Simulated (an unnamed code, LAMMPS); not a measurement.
# A frame of liquid 54SiO2-18Na2O-14BaO-14ZnO (mol %) from 2500 K (76 atoms): where an added charge goes, part 2 of 6

Does an extra electron or hole in a frame of liquid 54SiO2-18Na2O-14BaO-14ZnO (mol %) from 2500 K (76 atoms) stay spread out, or do the atoms trap it?

unnamed code; Kohn-Sham DFT, PBE, PAW (set soft_2), plane waves.

The cell: 15 Si, 10 Na, 4 Ba, 4 Zn and 43 O. The network of bonds at the start is that of the classical potential that made the cell. Only the Γ point is sampled, in a cell whose shortest periodic width is 11 Å. The levels lack spin–orbit coupling. The liquid is relaxed first.

So far. Step 2 (Single point at the start): The r.m.s. force at the start is 3.1 eV/Å.

### 3. Relaxation

The atoms are relaxed in the fixed cell, aiming at the force tolerance of the input.

Contents of input.yaml:

```yaml
crystal:
  lattice:
    - [11.0529, 0.0, 0.0]
    - [0.0, 11.0529, 0.0]
    - [0.0, 0.0, 11.0529]
  atoms:
    [... the 76 atom lines of step 2 ...]
kpoints:
  mp_grid: { grid: [1, 1, 1] }
hamiltonian:
  xc: pbe
scf:
  occupations: { method: fermi_dirac, width: 0.215 }
output:
  forces: true
relax:
  f_tol: 0.06
  max_steps: 150
```

Launch:

```bash
dft run input.yaml --threads 4 --pin off --max-ram 12288MiB --backend cpu --events-out ev --progress --plain --runs-dir out
```

Numbers of over 12 decimals in the logs are rounded to 6 here.

The log of the run:

```text
[...]
Crystal: 76 atoms, lattice volume = 1350.295 Å³
Basis set: ecut = 420 eV, 26529 PW (Γ), exchange–correlation on 150×150×150 points (8 copies of the dense FFT grid, shifted against one another)
Bands: 341, of which v1, the nominal top of the filled ones, is band 248 counted from 1 (247 counted from 0)
Symmetry: 1 space group operations
[...]
k-points: 1
[...]
SCF iter   1: F=—  HF=-85917.627972 eV  |F-HF|=—  |Δ(HF+E_count)|=         —  Δρ=3.34e-3  dr2=2.71e-1  ethr=1.77e-3  ⟨swp⟩=10.0  Hψ=1931  notcnv=0  defer=11
[...]
SCF iter   6: F=—  HF=-85917.590688 eV  |F-HF|=—  |Δ(HF+E_count)|=   1.61e-6  Δρ=1.04e-4  dr2=2.29e-4  ethr=2.07e-7  ⟨swp⟩=2.0  Hψ=492  notcnv=0  defer=15
SCF iter   7: F=-85917.590732 eV  HF=-85917.590741 eV  |F-HF|=8.58e-6  |Δ(HF+E_count)|=   5.22e-5  Δρ=5.98e-5  dr2=7.73e-5  ethr=1.81e-8  ⟨swp⟩=2.0  Hψ=1152  notcnv=0
SCF 1 converged in 7 iterations: F = -85917.590732 eV  dr2 = 7.73e-5
[...]
relax step   1: F+E_penalty+E_count = -85917.59073201 eV  Δ(F+E_penalty+E_count) = +0.000e0 eV  max|allowed force component| = 1.563e1 eV/Å  Δτ_max = 0.0000 Å  (7 SCF iters, dr2 threshold 9.00e-5 eV, accepted)
[...]
relax step   2: F+E_penalty+E_count = -85929.98317650 eV  Δ(F+E_penalty+E_count) = -1.239e1 eV  max|allowed force component| = 8.206e0 eV/Å  Δτ_max = 0.1949 Å  (8 SCF iters, dr2 threshold 1.00e-4 eV, accepted)
[...]
relax step   3: F+E_penalty+E_count = -85938.00839840 eV  Δ(F+E_penalty+E_count) = -8.025e0 eV  max|allowed force component| = 2.125e0 eV/Å  Δτ_max = 0.1949 Å  (8 SCF iters, dr2 threshold 1.00e-4 eV, accepted)
relax step   4: F+E_penalty+E_count = -85940.83405293 eV  Δ(F+E_penalty+E_count) = -2.826e0 eV  max|allowed force component| = 1.040e0 eV/Å  Δτ_max = 0.1949 Å  (7 SCF iters, dr2 threshold 1.00e-4 eV, accepted)
relax step   5: F+E_penalty+E_count = -85942.62303125 eV  Δ(F+E_penalty+E_count) = -1.789e0 eV  max|allowed force component| = 6.620e-1 eV/Å  Δτ_max = 0.1950 Å  (7 SCF iters, dr2 threshold 7.26e-5 eV, accepted)
relax step   6: F+E_penalty+E_count = -85943.95855047 eV  Δ(F+E_penalty+E_count) = -1.336e0 eV  max|allowed force component| = 4.874e-1 eV/Å  Δτ_max = 0.1982 Å  (7 SCF iters, dr2 threshold 1.00e-4 eV, accepted)
relax step   7: F+E_penalty+E_count = -85945.13959134 eV  Δ(F+E_penalty+E_count) = -1.181e0 eV  max|allowed force component| = 5.099e-1 eV/Å  Δτ_max = 0.1950 Å  (7 SCF iters, dr2 threshold 9.62e-5 eV, accepted)
relax step   8: F+E_penalty+E_count = -85946.17330799 eV  Δ(F+E_penalty+E_count) = -1.034e0 eV  max|allowed force component| = 4.643e-1 eV/Å  Δτ_max = 0.1957 Å  (7 SCF iters, dr2 threshold 1.00e-4 eV, accepted)
relax step   9: F+E_penalty+E_count = -85947.06570423 eV  Δ(F+E_penalty+E_count) = -8.924e-1 eV  max|allowed force component| = 3.533e-1 eV/Å  Δτ_max = 0.1950 Å  (7 SCF iters, dr2 threshold 1.00e-4 eV, accepted)
relax step  10: F+E_penalty+E_count = -85947.71044462 eV  Δ(F+E_penalty+E_count) = -6.447e-1 eV  max|allowed force component| = 3.365e-1 eV/Å  Δτ_max = 0.1952 Å  (7 SCF iters, dr2 threshold 7.23e-5 eV, accepted)
relax step  11: F+E_penalty+E_count = -85948.11852218 eV  Δ(F+E_penalty+E_count) = -4.081e-1 eV  max|allowed force component| = 5.507e-1 eV/Å  Δτ_max = 0.1952 Å  (7 SCF iters, dr2 threshold 6.56e-5 eV, accepted)
relax step  12: F+E_penalty+E_count = -85948.37951783 eV  Δ(F+E_penalty+E_count) = -2.610e-1 eV  max|allowed force component| = 1.342e0 eV/Å  Δτ_max = 0.1955 Å  (6 SCF iters, dr2 threshold 1.00e-4 eV, accepted)
relax step  13: F+E_penalty+E_count = -85948.64308058 eV  Δ(F+E_penalty+E_count) = -2.636e-1 eV  max|allowed force component| = 3.235e-1 eV/Å  Δτ_max = 0.1968 Å  (7 SCF iters, dr2 threshold 1.00e-4 eV, accepted)
relax step  14: F+E_penalty+E_count = -85948.83221381 eV  Δ(F+E_penalty+E_count) = -1.891e-1 eV  max|allowed force component| = 2.481e-1 eV/Å  Δτ_max = 0.1951 Å  (8 SCF iters, dr2 threshold 6.54e-6 eV, accepted)
relax step  15: F+E_penalty+E_count = -85948.98603454 eV  Δ(F+E_penalty+E_count) = -1.538e-1 eV  max|allowed force component| = 2.341e-1 eV/Å  Δτ_max = 0.1956 Å  (8 SCF iters, dr2 threshold 3.85e-6 eV, accepted)
relax step  16: F+E_penalty+E_count = -85949.12927737 eV  Δ(F+E_penalty+E_count) = -1.432e-1 eV  max|allowed force component| = 2.013e-1 eV/Å  Δτ_max = 0.1953 Å  (7 SCF iters, dr2 threshold 3.23e-5 eV, accepted)
relax step  17: F+E_penalty+E_count = -85949.24782078 eV  Δ(F+E_penalty+E_count) = -1.185e-1 eV  max|allowed force component| = 2.077e-1 eV/Å  Δτ_max = 0.1941 Å  (7 SCF iters, dr2 threshold 3.00e-5 eV, accepted)
relax step  18: F+E_penalty+E_count = -85949.35570783 eV  Δ(F+E_penalty+E_count) = -1.079e-1 eV  max|allowed force component| = 1.969e-1 eV/Å  Δτ_max = 0.1951 Å  (7 SCF iters, dr2 threshold 3.19e-5 eV, accepted)
relax step  19: F+E_penalty+E_count = -85949.44428073 eV  Δ(F+E_penalty+E_count) = -8.857e-2 eV  max|allowed force component| = 1.957e-1 eV/Å  Δτ_max = 0.2000 Å  (7 SCF iters, dr2 threshold 3.49e-5 eV, accepted)
relax step  20: F+E_penalty+E_count = -85949.52988780 eV  Δ(F+E_penalty+E_count) = -8.561e-2 eV  max|allowed force component| = 2.548e-1 eV/Å  Δτ_max = 0.2000 Å  (7 SCF iters, dr2 threshold 3.44e-5 eV, accepted)
relax step  21: F+E_penalty+E_count = -85949.57361742 eV  Δ(F+E_penalty+E_count) = -4.373e-2 eV  max|allowed force component| = 2.884e-1 eV/Å  Δτ_max = 0.1871 Å  (7 SCF iters, dr2 threshold 6.41e-5 eV, accepted)
relax step  22: F+E_penalty+E_count = -85949.62239988 eV  Δ(F+E_penalty+E_count) = -4.878e-2 eV  max|allowed force component| = 1.844e-1 eV/Å  Δτ_max = 0.0882 Å  (6 SCF iters, dr2 threshold 8.32e-5 eV, accepted)
relax step  23: F+E_penalty+E_count = -85949.67966784 eV  Δ(F+E_penalty+E_count) = -5.727e-2 eV  max|allowed force component| = 2.232e-1 eV/Å  Δτ_max = 0.2000 Å  (7 SCF iters, dr2 threshold 1.39e-5 eV, accepted)
relax step  24: F+E_penalty+E_count = -85949.72728520 eV  Δ(F+E_penalty+E_count) = -4.762e-2 eV  max|allowed force component| = 2.441e-1 eV/Å  Δτ_max = 0.1957 Å  (7 SCF iters, dr2 threshold 2.04e-5 eV, accepted)
relax step  25: F+E_penalty+E_count = -85949.75606315 eV  Δ(F+E_penalty+E_count) = -2.878e-2 eV  max|allowed force component| = 1.758e-1 eV/Å  Δτ_max = 0.0957 Å  (6 SCF iters, dr2 threshold 5.96e-5 eV, accepted)
relax step  26: F+E_penalty+E_count = -85949.79047957 eV  Δ(F+E_penalty+E_count) = -3.442e-2 eV  max|allowed force component| = 1.992e-1 eV/Å  Δτ_max = 0.0779 Å  (7 SCF iters, dr2 threshold 1.60e-5 eV, accepted)
relax step  27: F+E_penalty+E_count = -85949.83337910 eV  Δ(F+E_penalty+E_count) = -4.290e-2 eV  max|allowed force component| = 3.381e-1 eV/Å  Δτ_max = 0.1511 Å  (7 SCF iters, dr2 threshold 2.06e-5 eV, accepted)
relax step  28: F+E_penalty+E_count = -85949.87085475 eV  Δ(F+E_penalty+E_count) = -3.748e-2 eV  max|allowed force component| = 3.659e-1 eV/Å  Δτ_max = 0.1287 Å  (6 SCF iters, dr2 threshold 1.00e-4 eV, accepted)
relax step  29: F+E_penalty+E_count = -85949.92426024 eV  Δ(F+E_penalty+E_count) = -5.341e-2 eV  max|allowed force component| = 3.084e-1 eV/Å  Δτ_max = 0.1977 Å  (6 SCF iters, dr2 threshold 1.00e-4 eV, accepted)
relax step  30: F+E_penalty+E_count = -85949.97934177 eV  Δ(F+E_penalty+E_count) = -5.508e-2 eV  max|allowed force component| = 1.941e-1 eV/Å  Δτ_max = 0.1976 Å  (6 SCF iters, dr2 threshold 6.76e-5 eV, accepted)
relax step  31: F+E_penalty+E_count = -85950.02564873 eV  Δ(F+E_penalty+E_count) = -4.631e-2 eV  max|allowed force component| = 1.734e-1 eV/Å  Δτ_max = 0.1952 Å  (7 SCF iters, dr2 threshold 1.49e-5 eV, accepted)
relax step  32: F+E_penalty+E_count = -85950.03548178 eV  Δ(F+E_penalty+E_count) = -9.833e-3 eV  max|allowed force component| = 2.068e-1 eV/Å  Δτ_max = 0.1933 Å  (7 SCF iters, dr2 threshold 1.19e-5 eV, accepted)
relax step  33: F+E_penalty+E_count = -85950.03999622 eV  Δ(F+E_penalty+E_count) = -4.514e-3 eV  max|allowed force component| = 2.461e-1 eV/Å  Δτ_max = 0.1817 Å  (7 SCF iters, dr2 threshold 3.41e-5 eV, accepted)
relax step  34: F+E_penalty+E_count = -85950.07282385 eV  Δ(F+E_penalty+E_count) = -3.283e-2 eV  max|allowed force component| = 8.210e-2 eV/Å  Δτ_max = 0.1012 Å  (6 SCF iters, dr2 threshold 6.06e-5 eV, accepted)
relax step  35: F+E_penalty+E_count = -85950.07431142 eV  Δ(F+E_penalty+E_count) = -1.488e-3 eV  max|allowed force component| = 6.030e-2 eV/Å  Δτ_max = 0.0144 Å  (7 SCF iters, accepted)
[...]
relax step  36: F+E_penalty+E_count = -85950.07640414 eV  Δ(F+E_penalty+E_count) = -2.093e-3 eV  max|allowed force component| = 5.030e-2 eV/Å  Δτ_max = 0.0477 Å  (8 SCF iters, accepted)
SCF converged after 8 iterations
Free energy (F): -85950.076404 eV
[...]
Internal energy: -85950.054791 eV  (E = F + TS)
E sigma→0 (E₀):  -85950.065598 eV
Entropy (-TS):   -0.021613 eV (-0.284 meV/atom)
Fermi energy:    4.052161 eV
[...]
Σ components = -85950.076404   (vs F -85950.076404, Δ=0.00e0)
--- Forces (eV/Å), atoms counted from 1 ---
  atom   1  Si     0.00979112    -0.02107244    -0.00202226
  atom   2  Si     0.00492959     0.00136178     0.01223014
  atom   3  Si    -0.01909833    -0.00444216    -0.01272131
  atom   4  Si     0.02607321    -0.02837376    -0.00610374
[...]
atom  76  O      0.01328089    -0.00034751    -0.01514668
  max |Σ_I F_I| component: 3.85e-5 eV/Å
--- Relaxed structure (36 steps of the walk, 36 accepted, 0 SCFs on fresh bases) ---
  F+E_penalty+E_count = -85950.07640414 eV   max|allowed force component| = 5.030e-2 eV/Å
  atoms:
    - { symbol: Si, position: [0.708006, 0.543065, 0.374384] }
    - { symbol: Si, position: [1.012266, 0.836099, 0.904878] }
    - { symbol: Si, position: [0.532651, 0.884643, 1.014084] }
    - { symbol: Si, position: [0.208059, 0.792988, 0.283721] }
[...]
- { symbol: O, position: [0.240013, 0.550177, 0.644531] }
```

It took 11 min on 4 threads of Intel Xeon at 2.80GHz (Skylake/Cascade Lake), shared host; peak memory 1.8 GiB; 29 min of CPU time.

The relaxation converged after 36 steps, 32.5 eV below its start, with a largest force component of 0.050 eV/Å.

(Continued in part 3 of 6.)

[Logs are printed without paths, hosts, clocks, repeated set-up lines and the standing remarks that a program may print on its own settings, such as how far it seeks lower states.]

[Hosts, paths, dates, database ids (printed as entryN), source tags and the programs' standing remarks are cut or masked in the printed files.]
